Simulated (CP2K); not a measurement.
# Inner-shell spectrum of 1,3-cyclohexadiene, part 2 of 2

Where do the core excitations of 1,3-cyclohexadiene lie (C K edge), and which settings decide that?

CP2K 2026.2; core excitations of 1,3-cyclohexadiene by linear-response TDDFT with core-valence separation.

So far. Step 2 (Geometry): The optimisation converged. Bond lengths (Å): C1–C2 1.509, C1–C6 1.537, C2–C3 1.349, C3–C4 1.463, C4–C5 1.349, C5–C6 1.509, C–H 1.091 to 1.108.

## (4) GW2X correction, C K edge

Level of this step: core excitations by linear-response TDDFT with core-valence separation, all-electron GAPW, PBEh(45%), GW2X correction of the core level (CP2K).

Changed: GW2X switched on. The orbitals of the earlier run with this functional and basis are copied in, so most of the SCF is skipped.

Contents of run.inp:

```
&GLOBAL
  PROJECT mol
  RUN_TYPE ENERGY
  PRINT_LEVEL LOW
  PREFERRED_DIAG_LIBRARY SCALAPACK
&END GLOBAL
&FORCE_EVAL
  &DFT
    BASIS_SET_FILE_NAME EMSL_BASIS_SETS
    POTENTIAL_FILE_NAME POTENTIAL
    AUTO_BASIS RI_XAS MEDIUM
    CHARGE 0
    &MGRID
      CUTOFF 300
      REL_CUTOFF 50
      NGRIDS 5
    &END MGRID
    &QS
      METHOD GAPW
    &END QS
    &POISSON
      PERIODIC NONE
      PSOLVER WAVELET
    &END POISSON
    &SCF
      SCF_GUESS RESTART
      EPS_SCF 1.0E-07
      MAX_SCF 60
    &END SCF
    &XC
      &XC_FUNCTIONAL
        &HYB_GGA_XC_PBEH
          _BETA 0.45
        &END HYB_GGA_XC_PBEH
      &END XC_FUNCTIONAL
      &HF
        FRACTION 0.45
        &MEMORY
          MAX_MEMORY 6000
        &END MEMORY
      &END HF
    &END XC
    &XAS_TDP
      &DONOR_STATES
        DEFINE_EXCITED BY_INDEX
        ATOM_LIST 1 2 3
        STATE_TYPES 1s 1s 1s
        N_SEARCH 6
        LOCALIZE
      &END DONOR_STATES
      TAMM_DANCOFF T
      N_EXCITED 30
      GRID C 150 200
      &KERNEL
        RI_REGION 3
        &XC_FUNCTIONAL
          &HYB_GGA_XC_PBEH
            _BETA 0.45
          &END HYB_GGA_XC_PBEH
        &END XC_FUNCTIONAL
        &EXACT_EXCHANGE
          FRACTION 0.45
        &END EXACT_EXCHANGE
      &END KERNEL
      &GW2X
      &END GW2X
    &END XAS_TDP
    &LOCALIZE
    &END LOCALIZE
  &END DFT
  &SUBSYS
    &CELL
      ABC 13 13 13
      PERIODIC NONE
    &END CELL
    &TOPOLOGY
      &CENTER_COORDINATES
      &END CENTER_COORDINATES
    &END TOPOLOGY
    &COORD
      C    -1.055553   -0.574445    0.531990
      C     0.254726   -1.323321    0.520760
      C     1.396536   -0.689686    0.182629
      C     1.377977    0.720548   -0.205858
      C     0.217167    1.328812   -0.524612
      C    -1.075936    0.550706   -0.514380
      H    -1.205815   -0.147596    1.543790
      H    -1.899401   -1.259873    0.368172
      H     0.273498   -2.362313    0.853301
      H     2.352492   -1.213862    0.219675
      H     2.321283    1.265958   -0.258597
      H     0.206565    2.368807   -0.854817
      H    -1.932661    1.217000   -0.338998
      H    -1.230878    0.119265   -1.523054
    &END COORD
    &KIND C
      BASIS_SET aug-cc-pVDZ
      POTENTIAL ALL
    &END KIND
    &KIND H
      BASIS_SET aug-cc-pVDZ
      POTENTIAL ALL
    &END KIND
  &END SUBSYS
&END FORCE_EVAL
```

The run is started by

```console
$ OMP_NUM_THREADS=2 cp2k.psmp -i run.inp -o run.out
```

Numbers of over 12 decimals in the logs are rounded to 6 here.

What it wrote:

```text
 [... SCF ...]
 Total energy:                                              -233.190803
 [...]
  # Start of calculations for donor state of type 1s for atom   2 of kind C
    The following localized MO(s) have been associated with the donor state(s)
    based on the overlap with the components of a minimal STO basis:
                                             Spin   MO index     overlap(sum)
                                                1          1          0.98140
    The next best overlap for spin 1 is 0.00000 for MO with index    1
    Mulliken population analysis retricted to the associated MO(s) yields:
                                                  Spin  MO index     charge
                                                     1         1      0.980
    - GW2X correction for donor MO with spin  1 and MO index    1:
                             iteration                convergence (eV)
                                     1                       11.088410
                                     2                        2.311431
                                     3                        0.036789
                                     4                        0.000008
      Final GW2X shift for this donor MO (eV):   5.666714
    Calculations done:
    First singlet XAS excitation energy (eV):                286.419803
    Ionization potentials for XPS (GW2X):                    291.594284
  # Start of calculations for donor state of type 1s for atom   3 of kind C
    The following localized MO(s) have been associated with the donor state(s)
    based on the overlap with the components of a minimal STO basis:
                                             Spin   MO index     overlap(sum)
                                                1          5          0.97915
    The next best overlap for spin 1 is 0.00000 for MO with index    1
    Mulliken population analysis retricted to the associated MO(s) yields:
                                                  Spin  MO index     charge
                                                     1         5      0.978
    - GW2X correction for donor MO with spin  1 and MO index    5:
                             iteration                convergence (eV)
[...]
Final GW2X shift for this donor MO (eV):   5.931637
    Calculations done:
    First singlet XAS excitation energy (eV):                286.968410
    Ionization potentials for XPS (GW2X):                    291.742913
  # Computing the RI 3-center Exchange integrals for batch    2(/   2) of 1 atoms of kind: C
  # Start of calculations for donor state of type 1s for atom   1 of kind C
    The following localized MO(s) have been associated with the donor state(s)
    based on the overlap with the components of a minimal STO basis:
                                             Spin   MO index     overlap(sum)
                                                1          3          0.98728
    The next best overlap for spin 1 is 0.00000 for MO with index    1
    Mulliken population analysis retricted to the associated MO(s) yields:
                                                  Spin  MO index     charge
                                                     1         3      0.987
    - GW2X correction for donor MO with spin  1 and MO index    3:
                             iteration                convergence (eV)
[...]
3                        0.011871
                                     4                        0.000001
      Final GW2X shift for this donor MO (eV):   6.006814
    Calculations done:
    First singlet XAS excitation energy (eV):                288.926372
    Ionization potentials for XPS (GW2X):                    291.921411
  !===========================================================================!
  !     End of TDDFPT driven X-rays absorption spectroscopy calculations      !
  !===========================================================================!
 ENERGY| Total FORCE_EVAL ( QS ) energy [hartree]           -231.843313
```

The job ended after 41 s (2 threads of Arm Neoverse V1, shared host; peak memory 2.5 GiB; 76 s of CPU time).

The closing ENERGY line (-231.843 Ha) differs from the SCF total energy (-233.191 Ha); it is printed after the GW2X step and isn't used here.

Against PBEh(45%) in aug-cc-pVDZ, the leading lines move by +6.00 eV (C1, to 289.93), +5.67 eV (C2, to 286.42) and +5.93 eV (C3, to 286.97).

```csv
atom,GW2X shift (eV),core ionisation energy (eV),leading line (eV),term value (eV)
C1,6.01,291.92,289.93,1.99
C2,5.67,291.59,286.42,5.17
C3,5.93,291.74,286.97,4.77
```

## (5) Another basis, C K edge

Changed: basis from aug-cc-pVDZ to pc-2.

Contents of run.inp:

```
&GLOBAL
  PROJECT mol
  RUN_TYPE ENERGY
  PRINT_LEVEL LOW
  PREFERRED_DIAG_LIBRARY SCALAPACK
&END GLOBAL
&FORCE_EVAL
  &DFT
    BASIS_SET_FILE_NAME EMSL_BASIS_SETS
    POTENTIAL_FILE_NAME POTENTIAL
    AUTO_BASIS RI_XAS MEDIUM
    CHARGE 0
    &MGRID
      CUTOFF 300
      REL_CUTOFF 50
      NGRIDS 5
    &END MGRID
    &QS
      METHOD GAPW
    &END QS
    &POISSON
      PERIODIC NONE
      PSOLVER WAVELET
    &END POISSON
    &SCF
      SCF_GUESS ATOMIC
      EPS_SCF 1.0E-07
      MAX_SCF 60
    &END SCF
    &XC
      &XC_FUNCTIONAL
        &HYB_GGA_XC_PBEH
          _BETA 0.45
        &END HYB_GGA_XC_PBEH
      &END XC_FUNCTIONAL
      &HF
        FRACTION 0.45
        &MEMORY
          MAX_MEMORY 6000
        &END MEMORY
      &END HF
    &END XC
    &XAS_TDP
      &DONOR_STATES
        DEFINE_EXCITED BY_INDEX
        ATOM_LIST 1 2 3
        STATE_TYPES 1s 1s 1s
        N_SEARCH 6
        LOCALIZE
      &END DONOR_STATES
      TAMM_DANCOFF T
      N_EXCITED 30
      GRID C 150 200
      &KERNEL
        RI_REGION 3
        &XC_FUNCTIONAL
          &HYB_GGA_XC_PBEH
            _BETA 0.45
          &END HYB_GGA_XC_PBEH
        &END XC_FUNCTIONAL
        &EXACT_EXCHANGE
          FRACTION 0.45
        &END EXACT_EXCHANGE
      &END KERNEL
    &END XAS_TDP
    &LOCALIZE
    &END LOCALIZE
  &END DFT
  &SUBSYS
    &CELL
      ABC 13 13 13
      PERIODIC NONE
    &END CELL
    &TOPOLOGY
      &CENTER_COORDINATES
      &END CENTER_COORDINATES
    &END TOPOLOGY
    &COORD
      C    -1.055553   -0.574445    0.531990
      C     0.254726   -1.323321    0.520760
      C     1.396536   -0.689686    0.182629
      C     1.377977    0.720548   -0.205858
      C     0.217167    1.328812   -0.524612
      C    -1.075936    0.550706   -0.514380
      H    -1.205815   -0.147596    1.543790
      H    -1.899401   -1.259873    0.368172
      H     0.273498   -2.362313    0.853301
      H     2.352492   -1.213862    0.219675
      H     2.321283    1.265958   -0.258597
      H     0.206565    2.368807   -0.854817
      H    -1.932661    1.217000   -0.338998
      H    -1.230878    0.119265   -1.523054
    &END COORD
    &KIND C
      BASIS_SET pc-2
      POTENTIAL ALL
    &END KIND
    &KIND H
      BASIS_SET pc-2
      POTENTIAL ALL
    &END KIND
  &END SUBSYS
&END FORCE_EVAL
```

What it wrote:

```text
 [... SCF ...]
 Total energy:                                              -233.245300
 [...]
  # Start of calculations for donor state of type 1s for atom   2 of kind C
    The following localized MO(s) have been associated with the donor state(s)
    based on the overlap with the components of a minimal STO basis:
                                             Spin   MO index     overlap(sum)
                                                1          3          0.99876
[...]
Mulliken population analysis retricted to the associated MO(s) yields:
                                                  Spin  MO index     charge
                                                     1         1      0.999
    Calculations done:
    First singlet XAS excitation energy (eV):                282.623540
  !===========================================================================!
  !     End of TDDFPT driven X-rays absorption spectroscopy calculations      !
  !===========================================================================!
 ENERGY| Total FORCE_EVAL ( QS ) energy [hartree]           -233.245300
```

Elapsed: 2.5 min, on 2 threads; peak memory 4.2 GiB; 4.8 min of CPU time.

Against PBEh(45%) in aug-cc-pVDZ, the leading lines move by +0.07 eV (C1, to 284.00), -0.31 eV (C2, to 280.44) and -0.32 eV (C3, to 280.72); the strength of C1's goes from 0.0094 to 0.0138.

```csv
atom,energy (eV),states,"strength, one atom"
"C1 (bonded to 2 C and 2 H), 2 alike",284.00,1,0.0138
,284.55,1,0.0310
,286.25,1,0.0053
,286.34,1,0.0100
"C2 (bonded to 2 C and H), 2 alike",280.44,1,0.0525
,284.15,1,0.0157
,285.10,1,0.0016
,285.65,1,0.0031
"C3 (bonded to 2 C and H), 2 alike",280.72,1,0.0423
,284.04,1,0.0163
,284.18,1,0.0160
,285.45,1,0.0054
```

## (6) Scalar relativity, C K edge

Changed: relativity from none to ZORA.

Contents of run.inp:

```
&GLOBAL
  PROJECT mol
  RUN_TYPE ENERGY
  PRINT_LEVEL LOW
  PREFERRED_DIAG_LIBRARY SCALAPACK
&END GLOBAL
&FORCE_EVAL
  &DFT
    BASIS_SET_FILE_NAME EMSL_BASIS_SETS
    POTENTIAL_FILE_NAME POTENTIAL
    AUTO_BASIS RI_XAS MEDIUM
    CHARGE 0
    &MGRID
      CUTOFF 300
      REL_CUTOFF 50
      NGRIDS 5
    &END MGRID
    &QS
      METHOD GAPW
    &END QS
    &POISSON
      PERIODIC NONE
      PSOLVER WAVELET
    &END POISSON
    &SCF
      SCF_GUESS ATOMIC
      EPS_SCF 1.0E-07
      MAX_SCF 60
    &END SCF
    &RELATIVISTIC
      METHOD ZORA
      ZORA_TYPE MP
      TRANSFORMATION ATOM
    &END RELATIVISTIC
    &XC
      &XC_FUNCTIONAL
        &HYB_GGA_XC_PBEH
          _BETA 0.45
        &END HYB_GGA_XC_PBEH
      &END XC_FUNCTIONAL
      &HF
        FRACTION 0.45
        &MEMORY
          MAX_MEMORY 6000
        &END MEMORY
      &END HF
    &END XC
    &XAS_TDP
      &DONOR_STATES
        DEFINE_EXCITED BY_INDEX
        ATOM_LIST 1 2 3
        STATE_TYPES 1s 1s 1s
        N_SEARCH 6
        LOCALIZE
      &END DONOR_STATES
      TAMM_DANCOFF T
      N_EXCITED 30
      GRID C 150 200
      &KERNEL
        RI_REGION 3
        &XC_FUNCTIONAL
          &HYB_GGA_XC_PBEH
            _BETA 0.45
          &END HYB_GGA_XC_PBEH
        &END XC_FUNCTIONAL
        &EXACT_EXCHANGE
          FRACTION 0.45
        &END EXACT_EXCHANGE
      &END KERNEL
    &END XAS_TDP
    &LOCALIZE
    &END LOCALIZE
  &END DFT
  &SUBSYS
    &CELL
      ABC 13 13 13
      PERIODIC NONE
    &END CELL
    &TOPOLOGY
      &CENTER_COORDINATES
      &END CENTER_COORDINATES
    &END TOPOLOGY
    &COORD
      C    -1.055553   -0.574445    0.531990
      C     0.254726   -1.323321    0.520760
      C     1.396536   -0.689686    0.182629
      C     1.377977    0.720548   -0.205858
      C     0.217167    1.328812   -0.524612
      C    -1.075936    0.550706   -0.514380
      H    -1.205815   -0.147596    1.543790
      H    -1.899401   -1.259873    0.368172
      H     0.273498   -2.362313    0.853301
      H     2.352492   -1.213862    0.219675
      H     2.321283    1.265958   -0.258597
      H     0.206565    2.368807   -0.854817
      H    -1.932661    1.217000   -0.338998
      H    -1.230878    0.119265   -1.523054
    &END COORD
    &KIND C
      BASIS_SET aug-cc-pVDZ
      POTENTIAL ALL
    &END KIND
    &KIND H
      BASIS_SET aug-cc-pVDZ
      POTENTIAL ALL
    &END KIND
  &END SUBSYS
&END FORCE_EVAL
```

What it wrote:

```text
 [... SCF ...]
 Total energy:                                              -233.316566
 [...]
  # Start of calculations for donor state of type 1s for atom   2 of kind C
    The following localized MO(s) have been associated with the donor state(s)
    based on the overlap with the components of a minimal STO basis:
                                             Spin   MO index     overlap(sum)
                                                1          1          0.96769
[...]
Mulliken population analysis retricted to the associated MO(s) yields:
                                                  Spin  MO index     charge
                                                     1         3      0.978
    Calculations done:
    First singlet XAS excitation energy (eV):                283.211193
  !===========================================================================!
  !     End of TDDFPT driven X-rays absorption spectroscopy calculations      !
  !===========================================================================!
 ENERGY| Total FORCE_EVAL ( QS ) energy [hartree]           -233.316566
```

Run time: 1.7 min. Hardware: 2 threads; peak memory 2.3 GiB.

Against PBEh(45%) in aug-cc-pVDZ, the leading lines move by +0.29 eV (C1, to 284.22), +0.24 eV (C2, to 280.99) and +0.22 eV (C3, to 281.26).

## (7) The C K edge level by level

```
           level  exact exchange (%)  C1 (eV)  C2 (eV)  C3 (eV)
       PBEh(45%)                  45   283.93   280.75   281.04
PBEh(45%) + GW2X                  45   289.93   286.42   286.97
```

Leading lines.

## (8) Summary of results

```yaml
c_1s_ionisation_energy_pbeh_45_gw2x: C1 291.92, C2 291.59 and C3 291.74 eV
c_k_edge_leading_lines_pbeh_45_gw2x: C1 289.93 eV, C2 286.42 eV and C3 286.97 eV
```

**Reading.** ZORA raises the C K line by 0.29 eV in this basis. At PBEh(45%) + GW2X the leading lines run from C2 (bonded to 2 C and H) to C1 (bonded to 2 C and 2 H) over 3.51 eV. Lines are vertical, at one geometry, with no vibrational structure. GW2X ionisation energies and lines can be off by 1 to 2 eV either way, and a good line position may hide errors that cancel. These values hold no scalar relativity, about 0.1 eV for C 1s. Rydberg lines, and the discretised continuum above threshold, depend on the basis and the box.

[Banner, clock and machine lines of the logs are left out without a mark of their own.]

[Logs are printed without paths, hosts, clocks, repeated set-up lines and the standing remarks that a program may print on its own settings, such as how far it seeks lower states.]

[Hosts, paths, dates, database ids (printed as entryN), source tags and the programs' standing remarks are cut or masked in the printed files.]
